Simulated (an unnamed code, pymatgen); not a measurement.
# An unknown phase: cell and symmetry from its lines

Radiation: X-rays of λ = 0.7293 Å. One phase. It contains Pb, Mg and F. Its calculated density is 6.06 g/cm³.

Simulated with pymatgen: kinematic powder X-ray diffraction, neutral independent atoms without anomalous dispersion, Lorentz-polarisation factor of an unpolarised beam without monochromator; no thermal factor. Listed are lines of intensity 1 or more between 1° and 40°, the first 20.

2θ in degrees (relative intensity): 7.235 (44), 10.962 (45), 13.147 (100), 14.500 (9.2), 15.527 (14), 17.149 (38), 18.213 (27), 21.306 (48), 21.823 (6.6), 22.026 (23), 23.213 (12), 24.483 (20), 24.665 (12), 25.737 (35), 26.471 (8.8), 26.895 (5.6), 28.728 (16), 29.239 (4.0), 31.202 (9.0), 31.313 (6.1)

Find the lattice, the cell and the symmetry.

The lines index on tetragonal axes, where 1/d² = (h² + k²)/a² + l²/c². Least squares over the listed lines gives 1/a² = 0.068615 and 1/c² = 0.029943 Å⁻².

| 2θ (°) | 1/d² obs | hkl | 1/d² calc |
| --- | --- | --- | --- |
| 7.235 | 0.02994 | 001 | 0.02994 |
| 10.962 | 0.06861 | 100 | 0.06861 |
| 13.147 | 0.09856 | 101 | 0.09856 |
| 14.500 | 0.11977 | 002 | 0.11977 |
| 15.527 | 0.13723 | 110 | 0.13723 |
| 17.149 | 0.16718 | 111 | 0.16717 |
| 18.213 | 0.18838 | 102 | 0.18839 |
| 21.306 | 0.25700 | 112 | 0.25700 |
| 21.823 | 0.26947 | 003 | 0.26949 |
| 22.026 | 0.27445 | 200 | 0.27446 |
| 23.213 | 0.30441 | 201 | 0.30440 |
| 24.483 | 0.33811 | 103 | 0.33810 |
| 24.665 | 0.34307 | 210 | 0.34307 |
| 25.737 | 0.37303 | 211 | 0.37302 |
| 26.471 | 0.39423 | 202 | 0.39423 |
| 26.895 | 0.40672 | 113 | 0.40672 |
| 28.728 | 0.46284 | 212 | 0.46285 |
| 29.239 | 0.47910 | 004 | 0.47909 |
| 31.202 | 0.54394 | 203 | 0.54395 |
| 31.313 | 0.54772 | 104 | 0.54770 |

Cell: a = 3.8176 Å, c = 5.7790 Å; volume 84.2 Å³.

In the true structure no condition holds for general hkl: the lattice is primitive. The space group sets no further condition on zones or rows. Absences alone leave P4, P-4, P4/m, P422, P4mm, P-42m, P-4m2 and P4/mmm; intensities must choose among them.

The cell's mass is ρV/1.6605 = 307 u, which 1 × MgPbF4 (307.50 u each) matches.

The pattern was computed from this structure, MgPbF4, P4/mmm (no. 123):

| site | atom | x | y | z |
| --- | --- | --- | --- | --- |
| 1c | Pb | 1/2 | 1/2 | 0 |
| 1b | Mg | 0 | 0 | 1/2 |
| 4i | F | 0 | 1/2 | 0.2863 |

A made-up structure: cell and coordinates come from a PBE relaxation of a made-up starting structure.

What the underlying runs cost (MgPbF4), all on 4 threads of Arm Neoverse V1, shared host:

| program | run | level | atoms | k-mesh | cutoff | wall time |
| --- | --- | --- | --- | --- | --- | --- |
| pymatgen | X-ray powder pattern | – | – | – | – | 1.6 s |
| unnamed code | cell relaxation | PBE | 6 | 7×7×5 | 420 eV | 9.7 s |

[A formula made up here can match a known compound.]
